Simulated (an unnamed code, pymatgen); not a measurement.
**What cell gives these lines?**

A single-phase powder gives the lines below with Cu Kα1 X-rays, λ = 1.54056 Å. It contains Sn, Al and B. Its calculated density is 5.12 g/cm³.

Simulated with pymatgen: kinematic powder X-ray diffraction, neutral independent atoms without anomalous dispersion, Lorentz-polarisation factor of an unpolarised beam without monochromator; no thermal factor. The library's third form-factor coefficient of Sn was corrected from 2.118 to 2.78. Listed are lines of intensity 1 or more between 10° and 50°, the first 20.

2θ in degrees (relative intensity): 13.452 (27), 15.825 (16), 20.776 (12), 20.876 (11), 23.673 (7.6), 27.093 (90), 27.325 (11), 28.604 (43), 31.463 (3.8), 31.598 (3.0), 31.699 (100), 31.766 (97), 31.963 (34), 34.757 (27), 34.881 (28), 36.282 (5.3), 39.751 (16), 39.862 (13), 40.161 (5.9), 41.141 (1.8)

Q: What are the crystal system, the lattice parameters and the possible space groups?

A cell with monoclinic axes accounts for every line: 1/d² = h²a*² + k²b*² + l²c*² + 2hl a*c* cos β*. Least squares over the listed lines gives a*² = 0.031940, b*² = 0.070913, c*² = 0.023119 and 2a*c* cos β* = 0.000260 Å⁻².

```
2θ (°)  1/d² obs     hkl  1/d² calc
13.452   0.02312     001    0.02312
15.825   0.03194     100    0.03194
20.776   0.05480  1 0 -1    0.05480
20.876   0.05532     101    0.05532
23.673   0.07091     010    0.07091
27.093   0.09247     002    0.09247
27.325   0.09403     011    0.09403
28.604   0.10285     110    0.10285
31.463   0.12390  1 0 -2    0.12389
31.598   0.12493     102    0.12494
31.699   0.12571  1 1 -1    0.12571
31.766   0.12623     111    0.12623
31.963   0.12776     200    0.12776
34.757   0.15036  2 0 -1    0.15036
34.881   0.15140     201    0.15140
36.282   0.16339     012    0.16339
39.751   0.19481  1 1 -2    0.19481
39.862   0.19585     112    0.19585
40.161   0.19868     210    0.19867
41.141   0.20807     003    0.20807
```

Cell: a = 5.5955 Å, b = 3.7552 Å, c = 6.5769 Å, β = 90.27°; volume 138.2 Å³. Other choices of a and c in the same plane describe the same lattice.

In the true structure no condition holds for general hkl: the lattice is primitive. The space group sets no further condition on zones or rows. Absences alone leave P2, Pm and P2/m; intensities must choose among them.

The cell's mass is ρV/1.6605 = 426 u, which 1 × AlSn3B4 (426.36 u each) matches.

The pattern was computed from this structure, AlSn3B4, Pm (no. 6):

| site | atom | x | y | z |
| --- | --- | --- | --- | --- |
| 1a | Sn | 0.1792 | 0 | 0.9814 |
| 1a | Sn | 0.8123 | 0 | 0.4759 |
| 1b | Sn | 0.3238 | 1/2 | 0.4795 |
| 1b | Al | 0.6879 | 1/2 | 0.9755 |
| 1b | B | 0.6927 | 1/2 | 0.6541 |
| 1a | B | 0.1829 | 0 | 0.6399 |
| 1a | B | 0.7906 | 0 | 0.1342 |
| 1b | B | 0.3389 | 1/2 | 0.1392 |

The structure is made up (other elements in a known structure type) and was relaxed with DFT (r2SCAN) in that symmetry; it need not be stable.

Wall times of the underlying runs (AlSn3B4), all on 4 threads of Arm Neoverse V2, shared host:

| program | run | level | atoms | k-mesh | cutoff | wall time |
| --- | --- | --- | --- | --- | --- | --- |
| pymatgen | X-ray powder pattern | – | – | – | – | 1.1 s |
| unnamed code | cell relaxation | r2SCAN | 8 | 5×8×5 | 500 eV | 3.9 min |

[Logs are printed without paths, hosts, clocks, repeated set-up lines and the standing remarks that a program may print on its own settings, such as how far it seeks lower states.]

[A formula made up here can match a known compound.]
